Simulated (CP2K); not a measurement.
# Near-edge X-ray absorption of formaldehyde by TDDFT, part 2 of 3

Wanted: line positions and strengths at the C K and O K edges of formaldehyde.

CP2K 2026.2; core excitations of formaldehyde by linear-response TDDFT with core-valence separation.

So far. Step 2 (Relaxing the start structure): The optimisation converged. Bond lengths (Å): C1–O2 1.216, C–H 1.115. Step 4 (GW2X correction, C K edge): Against PBEh(45%) in aug-cc-pVTZ, the leading line moves by +6.05 eV, to 286.97 eV.

**6. GW2X correction, O K edge**

Level of this step: core excitations by linear-response TDDFT with core-valence separation, all-electron GAPW, PBEh(45%), GW2X correction of the core level (CP2K).

Changed: GW2X switched on. The orbitals of the earlier run with this functional and basis are copied in, so most of the SCF is skipped.

run.inp

```
&GLOBAL
  PROJECT mol
  RUN_TYPE ENERGY
  PRINT_LEVEL LOW
  PREFERRED_DIAG_LIBRARY SCALAPACK
&END GLOBAL
&FORCE_EVAL
  &DFT
    BASIS_SET_FILE_NAME EMSL_BASIS_SETS
    POTENTIAL_FILE_NAME POTENTIAL
    AUTO_BASIS RI_XAS MEDIUM
    CHARGE 0
    &MGRID
      CUTOFF 300
      REL_CUTOFF 50
      NGRIDS 5
    &END MGRID
    &QS
      METHOD GAPW
    &END QS
    &POISSON
      PERIODIC NONE
      PSOLVER WAVELET
    &END POISSON
    &SCF
      SCF_GUESS RESTART
      EPS_SCF 1.0E-07
      MAX_SCF 60
    &END SCF
    &XC
      &XC_FUNCTIONAL
        &HYB_GGA_XC_PBEH
          _BETA 0.45
        &END HYB_GGA_XC_PBEH
      &END XC_FUNCTIONAL
      &HF
        FRACTION 0.45
        &MEMORY
          MAX_MEMORY 3000
        &END MEMORY
      &END HF
    &END XC
    &XAS_TDP
      &DONOR_STATES
        DEFINE_EXCITED BY_INDEX
        ATOM_LIST 2
        STATE_TYPES 1s
        N_SEARCH 2
        LOCALIZE
      &END DONOR_STATES
      TAMM_DANCOFF T
      N_EXCITED 30
      GRID O 150 200
      &KERNEL
        RI_REGION 3
        &XC_FUNCTIONAL
          &HYB_GGA_XC_PBEH
            _BETA 0.45
          &END HYB_GGA_XC_PBEH
        &END XC_FUNCTIONAL
        &EXACT_EXCHANGE
          FRACTION 0.45
        &END EXACT_EXCHANGE
      &END KERNEL
      &GW2X
      &END GW2X
    &END XAS_TDP
    &LOCALIZE
    &END LOCALIZE
  &END DFT
  &SUBSYS
    &CELL
      ABC 10 10 10
      PERIODIC NONE
    &END CELL
    &TOPOLOGY
      &CENTER_COORDINATES
      &END CENTER_COORDINATES
    &END TOPOLOGY
    &COORD
      C    -0.009889    0.002090   -0.000413
      O     1.182483   -0.236907   -0.001119
      H    -0.772634   -0.812124   -0.000161
      H    -0.399960    1.046941    0.001693
    &END COORD
    &KIND C
      BASIS_SET aug-cc-pVTZ
      POTENTIAL ALL
    &END KIND
    &KIND O
      BASIS_SET aug-cc-pVTZ
      POTENTIAL ALL
    &END KIND
    &KIND H
      BASIS_SET aug-cc-pVTZ
      POTENTIAL ALL
    &END KIND
  &END SUBSYS
&END FORCE_EVAL
```

Command:

```
$ OMP_NUM_THREADS=2 cp2k.psmp -i run.inp -o run.out
```

Numbers of over 12 decimals in the logs are rounded to 6 here.

What it wrote:

```text
 [... SCF ...]
 Total energy:                                              -114.416590
 [...]
  # Start of calculations for donor state of type 1s for atom   2 of kind O
    The following localized MO(s) have been associated with the donor state(s)
    based on the overlap with the components of a minimal STO basis:
                                             Spin   MO index     overlap(sum)
                                                1          1          0.99975
[...]
4                        0.000134
      Final GW2X shift for this donor MO (eV):   3.456772
    Calculations done:
    First singlet XAS excitation energy (eV):                529.216217
    Ionization potentials for XPS (GW2X):                    536.749085
  !===========================================================================!
  !     End of TDDFPT driven X-rays absorption spectroscopy calculations      !
  !===========================================================================!
 ENERGY| Total FORCE_EVAL ( QS ) energy [hartree]           -113.905995
```

It took 11 s on 2 threads of Arm Neoverse V2, shared host; peak memory 1.3 GiB; 18 s of CPU time.

The closing ENERGY line (-113.906 Ha) differs from the SCF total energy (-114.417 Ha); it is printed after the GW2X step and isn't used here.

Against PBEh(45%) in aug-cc-pVTZ, the leading line moves by +3.46 eV, to 529.22 eV.

```csv
atom,GW2X shift (eV),core ionisation energy (eV),leading line (eV),term value (eV)
O2,3.46,536.75,529.22,7.53
```

**7. Another functional, C K edge**

Changed: functional from PBEh(45%) to BHandHLYP.

run.inp

```
&GLOBAL
  PROJECT mol
  RUN_TYPE ENERGY
  PRINT_LEVEL LOW
  PREFERRED_DIAG_LIBRARY SCALAPACK
&END GLOBAL
&FORCE_EVAL
  &DFT
    BASIS_SET_FILE_NAME EMSL_BASIS_SETS
    POTENTIAL_FILE_NAME POTENTIAL
    AUTO_BASIS RI_XAS MEDIUM
    CHARGE 0
    &MGRID
      CUTOFF 300
      REL_CUTOFF 50
      NGRIDS 5
    &END MGRID
    &QS
      METHOD GAPW
    &END QS
    &POISSON
      PERIODIC NONE
      PSOLVER WAVELET
    &END POISSON
    &SCF
      SCF_GUESS ATOMIC
      EPS_SCF 1.0E-07
      MAX_SCF 60
    &END SCF
    &XC
      &XC_FUNCTIONAL
        &HYB_GGA_XC_BHANDHLYP
        &END HYB_GGA_XC_BHANDHLYP
      &END XC_FUNCTIONAL
      &HF
        FRACTION 0.5
        &MEMORY
          MAX_MEMORY 3000
        &END MEMORY
      &END HF
    &END XC
    &XAS_TDP
      &DONOR_STATES
        DEFINE_EXCITED BY_INDEX
        ATOM_LIST 1
        STATE_TYPES 1s
        N_SEARCH 2
        LOCALIZE
      &END DONOR_STATES
      TAMM_DANCOFF T
      N_EXCITED 30
      GRID C 150 200
      &KERNEL
        RI_REGION 3
        &XC_FUNCTIONAL
          &HYB_GGA_XC_BHANDHLYP
          &END HYB_GGA_XC_BHANDHLYP
        &END XC_FUNCTIONAL
        &EXACT_EXCHANGE
          FRACTION 0.5
        &END EXACT_EXCHANGE
      &END KERNEL
    &END XAS_TDP
    &LOCALIZE
    &END LOCALIZE
  &END DFT
  &SUBSYS
    &CELL
      ABC 10 10 10
      PERIODIC NONE
    &END CELL
    &TOPOLOGY
      &CENTER_COORDINATES
      &END CENTER_COORDINATES
    &END TOPOLOGY
    &COORD
      C    -0.009889    0.002090   -0.000413
      O     1.182483   -0.236907   -0.001119
      H    -0.772634   -0.812124   -0.000161
      H    -0.399960    1.046941    0.001693
    &END COORD
    &KIND C
      BASIS_SET aug-cc-pVTZ
      POTENTIAL ALL
    &END KIND
    &KIND O
      BASIS_SET aug-cc-pVTZ
      POTENTIAL ALL
    &END KIND
    &KIND H
      BASIS_SET aug-cc-pVTZ
      POTENTIAL ALL
    &END KIND
  &END SUBSYS
&END FORCE_EVAL
```

What it wrote:

```text
 [... SCF ...]
 Total energy:                                              -114.482578
 [...]
  # Start of calculations for donor state of type 1s for atom   1 of kind C
    The following localized MO(s) have been associated with the donor state(s)
    based on the overlap with the components of a minimal STO basis:
                                             Spin   MO index     overlap(sum)
                                                1          2          1.00812
    The next best overlap for spin 1 is 0.00000 for MO with index    1
    Mulliken population analysis retricted to the associated MO(s) yields:
                                                  Spin  MO index     charge
                                                     1         2      1.010
    Calculations done:
    First singlet XAS excitation energy (eV):                282.857134
  !===========================================================================!
  !     End of TDDFPT driven X-rays absorption spectroscopy calculations      !
  !===========================================================================!
 ENERGY| Total FORCE_EVAL ( QS ) energy [hartree]           -114.482578
```

Run time: 22 s. Hardware: 2 threads; peak memory 1.3 GiB; 38 s of CPU time.

Against PBEh(45%) in aug-cc-pVTZ, the leading line moves by +1.94 eV, to 282.86 eV; the strength of C1's goes from 0.0686 to 0.0724.

**8. Another functional, O K edge**

Changed: functional from PBEh(45%) to PBE.

run.inp

```
&GLOBAL
  PROJECT mol
  RUN_TYPE ENERGY
  PRINT_LEVEL LOW
  PREFERRED_DIAG_LIBRARY SCALAPACK
&END GLOBAL
&FORCE_EVAL
  &DFT
    BASIS_SET_FILE_NAME EMSL_BASIS_SETS
    POTENTIAL_FILE_NAME POTENTIAL
    AUTO_BASIS RI_XAS MEDIUM
    CHARGE 0
    &MGRID
      CUTOFF 300
      REL_CUTOFF 50
      NGRIDS 5
    &END MGRID
    &QS
      METHOD GAPW
    &END QS
    &POISSON
      PERIODIC NONE
      PSOLVER WAVELET
    &END POISSON
    &SCF
      SCF_GUESS ATOMIC
      EPS_SCF 1.0E-07
      MAX_SCF 60
    &END SCF
    &XC
      &XC_FUNCTIONAL
        &PBE
        &END PBE
      &END XC_FUNCTIONAL
    &END XC
    &XAS_TDP
      &DONOR_STATES
        DEFINE_EXCITED BY_INDEX
        ATOM_LIST 2
        STATE_TYPES 1s
        N_SEARCH 2
        LOCALIZE
      &END DONOR_STATES
      TAMM_DANCOFF T
      N_EXCITED 30
      GRID O 150 200
      &KERNEL
        RI_REGION 3
        &XC_FUNCTIONAL
          &PBE
          &END PBE
        &END XC_FUNCTIONAL
      &END KERNEL
    &END XAS_TDP
    &LOCALIZE
    &END LOCALIZE
  &END DFT
  &SUBSYS
    &CELL
      ABC 10 10 10
      PERIODIC NONE
    &END CELL
    &TOPOLOGY
      &CENTER_COORDINATES
      &END CENTER_COORDINATES
    &END TOPOLOGY
    &COORD
      C    -0.009889    0.002090   -0.000413
      O     1.182483   -0.236907   -0.001119
      H    -0.772634   -0.812124   -0.000161
      H    -0.399960    1.046941    0.001693
    &END COORD
    &KIND C
      BASIS_SET aug-cc-pVTZ
      POTENTIAL ALL
    &END KIND
    &KIND O
      BASIS_SET aug-cc-pVTZ
      POTENTIAL ALL
    &END KIND
    &KIND H
      BASIS_SET aug-cc-pVTZ
      POTENTIAL ALL
    &END KIND
  &END SUBSYS
&END FORCE_EVAL
```

What it wrote:

```text
 [... SCF ...]
 Total energy:                                              -114.417141
 [...]
  # Start of calculations for donor state of type 1s for atom   2 of kind O
    The following localized MO(s) have been associated with the donor state(s)
    based on the overlap with the components of a minimal STO basis:
                                             Spin   MO index     overlap(sum)
                                                1          1          1.00046
    The next best overlap for spin 1 is 0.00000 for MO with index    1
    Mulliken population analysis retricted to the associated MO(s) yields:
                                                  Spin  MO index     charge
                                                     1         1      1.001
    Calculations done:
    First singlet XAS excitation energy (eV):                508.673754
  !===========================================================================!
  !     End of TDDFPT driven X-rays absorption spectroscopy calculations      !
  !===========================================================================!
 ENERGY| Total FORCE_EVAL ( QS ) energy [hartree]           -114.417141
```

Elapsed: 13 s, on 2 threads; peak memory 0.84 GiB.

Against PBEh(45%) in aug-cc-pVTZ, the leading line moves by -17.09 eV, to 508.67 eV; the strength of O2's goes from 0.0503 to 0.0322. The next line of O2 over the strength cut lies 5.62 eV higher, against 8.40.

**9. Another functional, C K edge**

Changed: functional from PBEh(45%) to PBEh(60%).

run.inp

```
&GLOBAL
  PROJECT mol
  RUN_TYPE ENERGY
  PRINT_LEVEL LOW
  PREFERRED_DIAG_LIBRARY SCALAPACK
&END GLOBAL
&FORCE_EVAL
  &DFT
    BASIS_SET_FILE_NAME EMSL_BASIS_SETS
    POTENTIAL_FILE_NAME POTENTIAL
    AUTO_BASIS RI_XAS MEDIUM
    CHARGE 0
    &MGRID
      CUTOFF 300
      REL_CUTOFF 50
      NGRIDS 5
    &END MGRID
    &QS
      METHOD GAPW
    &END QS
    &POISSON
      PERIODIC NONE
      PSOLVER WAVELET
    &END POISSON
    &SCF
      SCF_GUESS ATOMIC
      EPS_SCF 1.0E-07
      MAX_SCF 60
    &END SCF
    &XC
      &XC_FUNCTIONAL
        &HYB_GGA_XC_PBEH
          _BETA 0.60
        &END HYB_GGA_XC_PBEH
      &END XC_FUNCTIONAL
      &HF
        FRACTION 0.6
        &MEMORY
          MAX_MEMORY 3000
        &END MEMORY
      &END HF
    &END XC
    &XAS_TDP
      &DONOR_STATES
        DEFINE_EXCITED BY_INDEX
        ATOM_LIST 1
        STATE_TYPES 1s
        N_SEARCH 2
        LOCALIZE
      &END DONOR_STATES
      TAMM_DANCOFF T
      N_EXCITED 30
      GRID C 150 200
      &KERNEL
        RI_REGION 3
        &XC_FUNCTIONAL
          &HYB_GGA_XC_PBEH
            _BETA 0.60
          &END HYB_GGA_XC_PBEH
        &END XC_FUNCTIONAL
        &EXACT_EXCHANGE
          FRACTION 0.6
        &END EXACT_EXCHANGE
      &END KERNEL
    &END XAS_TDP
    &LOCALIZE
    &END LOCALIZE
  &END DFT
  &SUBSYS
    &CELL
      ABC 10 10 10
      PERIODIC NONE
    &END CELL
    &TOPOLOGY
      &CENTER_COORDINATES
      &END CENTER_COORDINATES
    &END TOPOLOGY
    &COORD
      C    -0.009889    0.002090   -0.000413
      O     1.182483   -0.236907   -0.001119
      H    -0.772634   -0.812124   -0.000161
      H    -0.399960    1.046941    0.001693
    &END COORD
    &KIND C
      BASIS_SET aug-cc-pVTZ
      POTENTIAL ALL
    &END KIND
    &KIND O
      BASIS_SET aug-cc-pVTZ
      POTENTIAL ALL
    &END KIND
    &KIND H
      BASIS_SET aug-cc-pVTZ
      POTENTIAL ALL
    &END KIND
  &END SUBSYS
&END FORCE_EVAL
```

What it wrote:

```text
 [... SCF ...]
 Total energy:                                              -114.418818
 [...]
  # Start of calculations for donor state of type 1s for atom   1 of kind C
    The following localized MO(s) have been associated with the donor state(s)
    based on the overlap with the components of a minimal STO basis:
                                             Spin   MO index     overlap(sum)
                                                1          2          1.00603
    The next best overlap for spin 1 is 0.00000 for MO with index    1
    Mulliken population analysis retricted to the associated MO(s) yields:
                                                  Spin  MO index     charge
                                                     1         2      1.007
    Calculations done:
    First singlet XAS excitation energy (eV):                284.539152
  !===========================================================================!
  !     End of TDDFPT driven X-rays absorption spectroscopy calculations      !
  !===========================================================================!
 ENERGY| Total FORCE_EVAL ( QS ) energy [hartree]           -114.418818
```

Wall time 22 s (2 threads); peak memory 1.3 GiB.

Against PBEh(45%) in aug-cc-pVTZ, the leading line moves by +3.62 eV, to 284.54 eV; the strength of C1's goes from 0.0686 to 0.0790. The next line of C1 over the strength cut lies 6.18 eV higher, against 5.16.

[end of part 2 of 3]

[Banner, clock and machine lines of the logs are left out without a mark of their own.]

[Logs are printed without paths, hosts, clocks, repeated set-up lines and the standing remarks that a program may print on its own settings, such as how far it seeks lower states.]

[Hosts, paths, dates, database ids (printed as entryN), source tags and the programs' standing remarks are cut or masked in the printed files.]
